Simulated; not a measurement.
# Spin valve Ir(100) / 2 Fe(100) / 4 Ir(100) / 2 Fe(100) / Ir(100) and its spacer series

Wanted: ballistic GMR of Ir(100) / 2 Fe(100) / 4 Ir(100) / 2 Fe(100) / Ir(100) and its neighbours in thickness.

Program: an electronic-structure code. Level of theory: plane-wave DFT, PBE, PAW files, collinear spin; ballistic transport by layer matching (Landauer), zero bias; PAW set soft_1. Results are calculated unless marked as measured.

In doubt: warnings of the run leave room for a lower electronic state, so energies may not be the lowest and differences between runs may mislead.

## 1. The structure

The cell holds 16 atoms: 12 Ir and 4 Fe. Cell: a = 2.715 Å, b = 2.715 Å, c = 29.428 Å, α = 90.0°, β = 90.0°, γ = 90.0°. It derives from Ir and Fe. Regions: lead, 8 atoms (8 Ir); films, 8 atoms (4 Fe and 4 Ir). The structure is stacked along c, and the current runs across the ab planes.

## 2. Parallel, 4-layer spacer

Two magnetic films with parallel starting moments sit in the lead. A narrow smearing and a dense mesh are used since the coupling energy is a small difference of large numbers. Energies from -0.27 to 0.27 eV in steps of 0.036 eV cover the slope of the Fermi function at 300 K, so the program can form a conductance.

input.yaml

```yaml
crystal:
  lattice:
    - [2.7148657757, 0.0, 0.0]
    - [0.0, 2.7148657757, 0.0]
    - [0.0, 0.0, 29.4276986058]
  atoms:
    - { symbol: Ir, position: [0.0, 0.0, 0.0326172295] }
    - { symbol: Ir, position: [0.5, 0.5, 0.0978516886] }
    - { symbol: Ir, position: [0.0, 0.0, 0.1630861477] }
    - { symbol: Ir, position: [0.5, 0.5, 0.2283206067] }
    - { symbol: Fe, position: [0.0, 0.0, 0.2880861477], spin: 3.0 }
    - { symbol: Fe, position: [0.5, 0.5, 0.3423827705], spin: 3.0 }
    - { symbol: Ir, position: [0.0, 0.0, 0.4021483114] }
    - { symbol: Ir, position: [0.5, 0.5, 0.4673827705] }
    - { symbol: Ir, position: [0.0, 0.0, 0.5326172295] }
    - { symbol: Ir, position: [0.5, 0.5, 0.5978516886] }
    - { symbol: Fe, position: [0.0, 0.0, 0.6576172295], spin: 3.0 }
    - { symbol: Fe, position: [0.5, 0.5, 0.7119138523], spin: 3.0 }
    - { symbol: Ir, position: [0.0, 0.0, 0.7716793933] }
    - { symbol: Ir, position: [0.5, 0.5, 0.8369138523] }
    - { symbol: Ir, position: [0.0, 0.0, 0.9021483114] }
    - { symbol: Ir, position: [0.5, 0.5, 0.9673827705] }
magnetization:
  spin_polarized: true
kpoints:
  mp_grid: { grid: [15, 15, 1] }
hamiltonian:
  xc: pbe
  pseudopotentials: { kind: paw, paw: { folder: soft_1 } }
scf:
  occupations: { method: fermi_dirac, width: 0.05 }
output:
  transmission:
    leads: [[0, 1]]
    kmesh: [24, 24]
    e_range: [-0.27, 0.27]
    de: 0.036
  write_potential: true
  write_density: true
  volumetric_format: npy
```

The run is started by

```sh
> dft run input.yaml --threads 8 --pin off --max-ram 15360MiB --backend cpu --events-out ev --progress --plain --runs-dir out
```

Numbers of over 12 decimals in the logs are rounded to 6 here.

The program printed:

```text
Engine: dft, x86_64-unknown-linux-gnu
Pseudopotentials: kind: paw
Pseudopotential: Ir, paw, valence charge 17, recommended cutoff 420 eV (normal), soft_1/Ir.paw
Pseudopotential: Fe, paw, valence charge 16, recommended cutoff 420 eV (normal), soft_1/Fe.paw
Functional definition: PBE
  parameter kappa = 0.804
  parameter beta = 0.066725
  exchange = pbe_x(kappa = kappa, mu = beta*pi^2/3)
  correlation = pbe_c(beta = beta)
Crystal: 16 atoms, lattice volume = 216.897 Å³
Basis set: ecut = 420 eV, 4319 PW (Γ)
Bands: 168, of which v1, the nominal top of the filled ones, is band 134 counted from 1 (133 counted from 0)
Symmetry: 16 space group operations
Space group: P4/nmm (ITA 129), of the structure as read, at distance tolerance 6.0e-5 Å
Magnetic group: BNS 129.411 (UNI 1071), of the structure as read, at distance tolerance 6.0e-5 Å
k-points: 36 of 225
Non-local potential: Ir, projectors of the file, l = 0: 3, l = 1: 2, l = 2: 2, l = 3: 1
Non-local potential: Fe, projectors of the file, l = 0: 3, l = 1: 2, l = 2: 3, l = 3: 1
PAW form: soft (Blöchl's): semilocal exchange-correlation on the pseudo side does not see the compensation charge
PAW one-centre angular grid: Ir, 590 points (default); XC on 64 Gauss nodes
PAW one-centre angular grid: Fe, 590 points (default); XC on 64 Gauss nodes
Initial density: superposition of atomic densities (chi_scale 0.1, normalization cell)
Starting moments: Σ|m| = 12 μB on 4 of 16 sites
Initial wavefunctions: pseudopotential atomic-orbital guess
Functional: x = pbe(κ = 0.804, μ = 0.219515), c = pbe(β = 0.066725)
SCF iter   1: F=—  HF=-161163.892168 eV  |F-HF|=—  |Δ(HF+E_count)|=         —  Δρ=4.09e-2 (↑4.09e-2 ↓3.22e-2)  dr2=5.54e1  dr2_m=8.09e-1  M=9.463 μB ∫|m|=10.110 μB  β_m=0.30  ethr=3.10e-3  ⟨swp⟩=5.1  Hψ=37505  notcnv=0  defer=283
Mixer restart at iter 1: flushing history
preconditioner: auto → Kerker (q_TF=auto, 2.826 Å⁻¹)  [metal: Δε(μ)=0.003 eV  Ē_g=7.466 eV  σ=0.050 eV  W_gap=0.02  n_scr=86 (ndim 8)  ℏωp=29.8 eV  f_vac=0.000  D(μ)=16.89/eV (n_scr^D=210)]
spin=Collinear: Kerker preconditioning applied to the charge; magnetization (m = ρ↑ − ρ↓) channel mixes plain (no charge-response kernel on spin).
SCF iter   2: F=—  HF=-161162.615336 eV  |F-HF|=—  |Δ(HF+E_count)|=    1.28e0  Δρ=2.66e-2 (↑2.18e-2 ↓2.66e-2)  dr2=3.87e1  dr2_m=3.69e-1  M=9.381 μB ∫|m|=10.155 μB  β_m=0.51  ethr=3.10e-3  ⟨swp⟩=2.0  Hψ=15085  notcnv=0  defer=997
SCF iter   3: F=—  HF=-161164.506187 eV  |F-HF|=—  |Δ(HF+E_count)|=    1.89e0  Δρ=1.63e-2 (↑1.63e-2 ↓1.02e-2)  dr2=1.35e1  dr2_m=1.68e-1  M=8.913 μB ∫|m|=9.898 μB  β_m=0.49  ethr=3.10e-3  ⟨swp⟩=2.3  Hψ=17384  notcnv=0  defer=1011
SCF iter   4: F=—  HF=-161163.804572 eV  |F-HF|=—  |Δ(HF+E_count)|=   7.02e-1  Δρ=9.35e-3 (↑9.35e-3 ↓5.94e-3)  dr2=6.30e0  dr2_m=1.41e-2  M=9.015 μB ∫|m|=10.153 μB  β_m=0.58  ethr=3.10e-3  ⟨swp⟩=2.0  Hψ=15095  notcnv=0  defer=988
SCF iter   5: F=—  HF=-161163.289945 eV  |F-HF|=—  |Δ(HF+E_count)|=   5.15e-1  Δρ=1.30e-2 (↑5.87e-3 ↓1.30e-2)  dr2=1.25e0  dr2_m=7.70e-2  M=9.339 μB ∫|m|=10.470 μB  β_m=0.77  ethr=2.35e-3  ⟨swp⟩=1.9  Hψ=12723  notcnv=0  defer=990
SCF iter   6: F=—  HF=-161163.760657 eV  |F-HF|=—  |Δ(HF+E_count)|=   4.71e-1  Δρ=9.56e-3 (↑7.15e-3 ↓9.56e-3)  dr2=6.31e-1  dr2_m=1.00e-1  M=9.809 μB ∫|m|=10.882 μB  β_m=0.85  ethr=4.65e-4  ⟨swp⟩=2.1  Hψ=16665  notcnv=0  defer=981
SCF iter   7: F=—  HF=-161163.951498 eV  |F-HF|=—  |Δ(HF+E_count)|=   1.91e-1  Δρ=1.02e-2 (↑7.07e-3 ↓1.02e-2)  dr2=3.70e0  dr2_m=8.53e-3  M=9.706 μB ∫|m|=10.860 μB  β_m=0.67  ethr=2.36e-4  ⟨swp⟩=2.0  Hψ=16746  notcnv=0  defer=981  recentre
SCF iter   8: F=—  HF=-161163.848175 eV  |F-HF|=—  |Δ(HF+E_count)|=   1.03e-1  Δρ=2.75e-3 (↑2.75e-3 ↓2.17e-3)  dr2=1.64e-1  dr2_m=5.35e-4  M=9.960 μB ∫|m|=11.029 μB  β_m=0.55  ethr=2.36e-4  ⟨swp⟩=2.0  Hψ=15107  notcnv=0  defer=982
SCF iter   9: F=—  HF=-161163.839414 eV  |F-HF|=—  |Δ(HF+E_count)|=   8.76e-3  Δρ=4.21e-4 (↑4.21e-4 ↓3.52e-4)  dr2=3.44e-3  dr2_m=2.25e-5  M=9.943 μB ∫|m|=11.021 μB  β_m=0.73  ethr=6.11e-5  ⟨swp⟩=1.6  Hψ=12644  notcnv=0  defer=982
SCF iter  10: F=—  HF=-161163.839273 eV  |F-HF|=—  |Δ(HF+E_count)|=   1.41e-4  Δρ=1.40e-4 (↑1.40e-4 ↓1.05e-4)  dr2=5.74e-4  dr2_m=5.66e-6  M=9.947 μB ∫|m|=11.026 μB  β_m=0.71  ethr=1.28e-6  ⟨swp⟩=1.1  Hψ=12102  notcnv=0  defer=982
SCF iter  11: F=—  HF=-161163.839268 eV  |F-HF|=—  |Δ(HF+E_count)|=   4.84e-6  Δρ=8.63e-5 (↑8.39e-5 ↓8.63e-5)  dr2=3.23e-4  dr2_m=1.66e-6  M=9.947 μB ∫|m|=11.027 μB  β_m=0.65  ethr=2.14e-7  ⟨swp⟩=1.0  Hψ=12096  notcnv=0  defer=982
SCF iter  12: F=—  HF=-161163.839264 eV  |F-HF|=—  |Δ(HF+E_count)|=   3.24e-6  Δρ=1.88e-5 (↑1.88e-5 ↓1.86e-5)  dr2=2.40e-5  dr2_m=2.23e-7  M=9.948 μB ∫|m|=11.028 μB  β_m=0.65  ethr=1.20e-7  ⟨swp⟩=1.0  Hψ=12096  notcnv=0  defer=982
SCF iter  13: F=—  HF=-161163.839264 eV  |F-HF|=—  |Δ(HF+E_count)|=   1.99e-7  Δρ=1.08e-5 (↑1.08e-5 ↓8.56e-6)  dr2=4.32e-6  dr2_m=7.68e-8  M=9.949 μB ∫|m|=11.028 μB  β_m=0.73  ethr=8.97e-9  ⟨swp⟩=1.0  Hψ=12096  notcnv=0  defer=982
SCF iter  14: F=—  HF=-161163.839264 eV  |F-HF|=—  |Δ(HF+E_count)|=   4.61e-8  Δρ=6.22e-6 (↑6.22e-6 ↓4.43e-6)  dr2=2.65e-6  dr2_m=2.05e-8  M=9.949 μB ∫|m|=11.028 μB  β_m=0.71  ethr=1.61e-9  ⟨swp⟩=1.0  Hψ=12097  notcnv=0  defer=982
SCF iter  15: F=—  HF=-161163.839264 eV  |F-HF|=—  |Δ(HF+E_count)|=   2.25e-8  Δρ=1.51e-6 (↑1.11e-6 ↓1.51e-6)  dr2=1.65e-7  dr2_m=7.32e-10  M=9.949 μB ∫|m|=11.028 μB  β_m=0.77  ethr=9.89e-10  ⟨swp⟩=1.0  Hψ=12096  notcnv=0  defer=982
SCF iter  16: F=—  HF=-161163.839264 eV  |F-HF|=—  |Δ(HF+E_count)|=   1.72e-9  Δρ=2.11e-6 (↑2.11e-6 ↓1.82e-6)  dr2=6.78e-8  dr2_m=5.56e-10  M=9.949 μB ∫|m|=11.028 μB  β_m=0.63  ethr=6.17e-11  ⟨swp⟩=1.8  Hψ=13127  notcnv=0  defer=982
SCF iter  17: F=-161163.839264 eV  HF=-161163.839264 eV  |F-HF|=5.60e-8  |Δ(HF+E_count)|=  2.91e-11  Δρ=1.97e-6 (↑8.94e-7 ↓1.97e-6)  dr2=5.72e-8  dr2_m=7.71e-10  M=9.949 μB ∫|m|=11.028 μB  ethr=2.53e-11  ⟨swp⟩=7.7  Hψ=39604  notcnv=0
SCF 1 converged in 17 iterations: F = -161163.839264 eV  dr2 = 5.72e-8
  greatest PAW one-centre occupation: 1.001 electrons in one spin orbital (limit 2), on the Fe atom at site 11 (counted from 0), in its partial waves of l = 1
WARN: an SCF from antiferromagnetic starting moments (0.00, 0.00, 0.00, 0.00, -3.00, -3.00, 0.00, 0.00, 0.00, 0.00, 3.00, 3.00, 0.00, 0.00, 0.00, 0.00 Bohr magnetons, atom by atom) was not made, by what the run has read of turns of its moments that order reads lower: the deck asks for what bars it, or types moments that do (magnetization.spin_polarized, in the input reference, names some of the keys), or the run goes [...]
transmission: 973 of 9646 steps passed
transmission: 1943 of 9646 steps passed
[...]
transmission: 9646 of 9646 steps passed
SCF converged after 17 iterations
Magnetization: 9.9489 μB (138.9745 up, 129.0255 down)
Absolute magnetization: 11.0341 μB (∫|ρ↑−ρ↓|, with the PAW one-centre terms)
Spin contamination: 0.9686 ħ² per cell (⟨S²⟩ above its minimum at these occupations)
Per-site moments (μB) at R_I (Å): [(0.00414163, 1.119882), (0.011864, 1.119882), (-0.069864, 1.119882), (0.098007, 1.073966), (2.451075, 1.030284), (2.446570, 1.030284), (0.108904, 1.073966), (-0.063932, 1.119882), (-0.063932, 1.119882), (0.108904, 1.073966), (2.446570, 1.030284), (2.451075, 1.030284), (0.098007, 1.073966), (-0.069864, 1.119882), (0.011864, 1.119882), (0.00414163, 1.119882)]
Free energy (F): -161163.839264 eV
Harris-Foulkes:  -161163.839264 eV  (|F-HF|=5.60e-8)
Internal energy: -161163.697128 eV  (E = F + TS)
E sigma→0 (E₀):  -161163.768196 eV
Entropy (-TS):   -0.142136 eV (-8.884 meV/atom)
Fermi energy:    24.028151 eV
--- Per-component energies (eV) ---
  E_band       = -1851.095874
  E_kinetic    = 7801.582976
  E_local      = -22460.305635  (includes V_loc(G=0)·N_el)
  E_nonlocal   = 3438.577256
  E_hartree    = 8843.523756
  E_xc         = -3208.292261
  E_vxc        = -3652.731820  (∫ρ·V_xc dr)
  E_paw        = -116709.247608  (= ΣΔE_a)
  E_vpaw       = -4665.280496  (= ΣTr[D̂ρ^β])
  E_aug_tail   = 0.000016  (compensation charges beyond the density's cutoff)
  E_ewald      = -38869.535629
  E_smearing   = -0.142136  (= −TS)
  E_closure    = -0.000000  (closes the sum)
  Σ components = -161163.839264   (vs F -161163.839264, Δ=0.00e0)
--- Band table (eV; the first three rows and the last of 72) ---
  k-point 0 ↑: bands = [... 130 lower, 22.8976, 22.9249, 23.1086, 23.1086, 23.1498, 23.2057, 23.4520, 23.6263, ... 30 higher]
  k-point 1 ↑: bands = [... 130 lower, 22.8711, 22.8862, 22.8949, 22.9721, 23.1531, 23.1989, 23.3563, 23.4487, ... 30 higher]
  k-point 2 ↑: bands = [... 130 lower, 22.8048, 22.8199, 22.8389, 22.8589, 23.0418, 23.0610, 23.1152, 23.1725, ... 30 higher]
  k-point 35 ↓: bands = [... 130 lower, 25.5334, 25.6204, 25.6865, 25.7075, 25.7146, 25.7285, 25.7335, 25.7757, ... 30 higher]
--- Transmission ---
  basis      : 69 plane waves across, 53 finite elements along
  points     : 91, standing for a mesh of 24 x 24
  filling    : by the input's occupations and mesh, since the crystals that have channels conduct as metals do. If one of these is a semiconductor, that mesh has misplaced its level
  energies   : 16 from -0.270000 to 0.270000 eV about the Fermi level, 0.036000 eV apart; the leads are filled to 0.000000 eV, and channels, transmission and decay are at 0.018000 eV
  crystal 0  : Ir1, at the sites [0, 1], period 1.9197 Å, over 15.36 Å; its Hamiltonian steps by up to 14.5 meV
    offset         : up to 0.0000 Å between an atom of the period and one for which it stands
    filled         : 11.9 meV over the level at which it is neutral
    channels       : 2.055556e0 up, 2.055556e0 down
    conductance    : 2.1316e15 S/m² at 300 K; may be off by some 0.0 % by where its bands' edges are placed, 7.6 % from the k-mesh, 0.2 % from the distance to neutral
    slowest decay  : 0.0203 /Å at (0.4583, 0.2917)
  junction   : crystal 0 to crystal 0, 0.70 to 28.21 Å
    transmission   : 8.110062e-1 up, 4.915591e-1 down
    conductance    : 6.9158e14 S/m² at 300 K (6.4182e14 on every other point, 6.9234e14 on every other energy)
    error estimate : 0.1 % from the energy spacing and 0.3 % from band edges of the leads and from resonances (wavevectors taken as independent; lower de), 7.8 % from the k-mesh, 21.9 % from the steps of its leads' Hamiltonians or their offsets (lay more layers), 0.2 % from the distance to neutral
    resistance     : 9.3866e-4 Ω µm² beyond half of each lead's own
```

Elapsed: 2.9 min, on 8 threads of Intel Xeon at 2.70GHz, shared host; peak memory 2.8 GiB; 16 min of CPU time.

Reading the cycles: dr2 is the Hartree energy of the density residual (eV), the measure of convergence; HF is the Harris–Foulkes estimate of the energy, which meets the free energy F at convergence.

This step gave:

- free energy: -161163.8393 eV
- energy at zero smearing: -161163.7682 eV
- Fermi energy: 24.03 eV
- magnetization: 9.949 μB
- absolute magnetization: 11.03 μB
- cell area: 7.370 Å²
- step of the lead's potential: 14.5 meV
- ballistic conductance of the lead: 2.13e15 S/m²
- estimated errors of the lead's conductance: 0, 7.6, 0.2 % (band edges, k-mesh, distance from neutral)
- lead conductance per cell: 2.028 G₀
- conductance of the junction: 6.92e14 S/m²
- junction conductance per cell: 0.6579 G₀
- estimated errors of the junction's conductance: 0.1, 0.3, 7.8, 21.9, 0.2 % (energy step, band edges, k-mesh, leads' steps, distance from neutral)
- area resistance that the stack adds (contact term taken off, spin by spin): 0.9387 fΩ m²

Per spin. Transmission, zone mean against energy, zero at the Fermi level:

| energy (eV) | T up | T down |
| --- | --- | --- |
| -0.270 | 0.898 | 0.387 |
| -0.234 | 0.901 | 0.472 |
| -0.198 | 0.905 | 0.494 |
| -0.162 | 0.866 | 0.469 |
| -0.126 | 0.842 | 0.461 |
| -0.090 | 0.826 | 0.488 |
| -0.054 | 0.816 | 0.485 |
| -0.018 | 0.828 | 0.492 |
| 0.018 | 0.811 | 0.492 |
| 0.054 | 0.811 | 0.539 |
| 0.090 | 0.774 | 0.560 |
| 0.126 | 0.734 | 0.561 |
| 0.162 | 0.691 | 0.559 |
| 0.198 | 0.665 | 0.635 |
| 0.234 | 0.718 | 0.633 |
| 0.270 | 0.721 | 0.643 |

Per spin. The open channels, zone mean by energy, zero at the Fermi level:

| energy (eV) | lead up | lead down |
| --- | --- | --- |
| -0.270 | 1.78 | 1.75 |
| -0.234 | 1.77 | 1.77 |
| -0.198 | 1.85 | 1.85 |
| -0.162 | 1.85 | 1.87 |
| -0.126 | 1.93 | 1.90 |
| -0.090 | 1.97 | 1.99 |
| -0.054 | 1.99 | 2.01 |
| -0.018 | 2.03 | 2.01 |
| 0.018 | 2.06 | 2.06 |
| 0.054 | 1.99 | 2.02 |
| 0.090 | 2.03 | 2.03 |
| 0.126 | 2.03 | 2.03 |
| 0.162 | 2.03 | 2.03 |
| 0.198 | 2.14 | 2.12 |
| 0.234 | 2.15 | 2.13 |
| 0.270 | 2.09 | 2.09 |

Transmission over k1 and k2. At -0.0180 eV from the Fermi level (the log's summary may quote the solved energy on the other side of it), spin up.

Ten even steps from '0' (0.00) to '9' (2.00):
```
994450411005150011405449
344044440034443004444044
940046632432123423664004
654434420000100002443445
004643477420302477434640
044644678533433587644644
714327766856765866772341
110207866877877866870201
000404588642724688540400
003302357412521475320330
554200367224742276300245
014113478757775787431141
554200367224742276300245
003302357412521475320330
000404588642724688540400
110207866877877866870201
714327766856765866772341
044644678533433587644644
004643477420302477434640
654434420000100002443445
940046632432123423664004
344044440034443004444044
994450411005150011405449
993960071005050017006939
```
Columns: k1 (b1) from -0.5 to 0.458; rows upwards: k2 (b2) from -0.5 to 0.458.

Open channels over k1 and k2. At -0.0180 eV from the Fermi level (the log's summary may quote the solved energy on the other side of it), spin up.

Ten even steps from '_' (0.00) to '@' (4.00):
```
@@@@##++++__::::++++++++++++++++++::::__++++##@@
@@####++::::::::::++++++++++++++::::::::::++####
++++++::############@@++++++@@############::++++
++++::##::::::::::::::######::::::::::::::##::++
____::##::::++++++++++++++++++++++++++::::##::__
__::::##::++++++++++++++++++++++++++++++::##::::
++::::##::++++++++++++++++++++++++++++++::##::::
++++::##::++++++++++++++++++++++++++++++::##::++
++++++##::++++++++++##########++++++++++::##++++
++++++@@::++++++++##############++++++++::@@++++
++++++++##++++++++####@@@@@@####++++++++##++++++
++++++++##++++++++####@@@@@@####++++++++##++++++
++++++++##++++++++####@@@@@@####++++++++##++++++
++++++@@::++++++++##############++++++++::@@++++
++++++##::++++++++++##########++++++++++::##++++
++++::##::++++++++++++++++++++++++++++++::##::++
++::::##::++++++++++++++++++++++++++++++::##::::
__::::##::++++++++++++++++++++++++++++++::##::::
____::##::::++++++++++++++++++++++++++::::##::__
++++::##::::::::::::::######::::::::::::::##::++
++++++::############@@++++++@@############::++++
@@####++::::::::::++++++++++++++::::::::::++####
@@@@##++++__::::++++++++++++++++++::::__++++##@@
@@@@@@++++____++++++++++++++++++++++____++++@@@@
```
Columns: k1 (b1) from -0.5 to 0.458; rows upwards: k2 (b2) from -0.5 to 0.458.

The lead's potential steps by 14 meV from period to period, small in itself. The program estimates the junction's conductance to 7.8 % from the k-mesh, 0.2 % from the leads' distance from neutral and 22 % from their steps; more lead layers would test the latter.

By hand: 1/G − 1/G_lead = 1/0.6916 − 1/2.132 = 0.977 fΩ m² with G in 10¹⁵ S/m²; the program, which takes the two spins apart, gives 0.939.

(Continued in part 2 of 3.)

[Logs are printed without paths, hosts, clocks, repeated set-up lines and the standing remarks that a program may print on its own settings, such as how far it seeks lower states.]

[Hosts, paths, dates, database ids (printed as entryN), source tags and the programs' standing remarks are cut or masked in the printed files.]
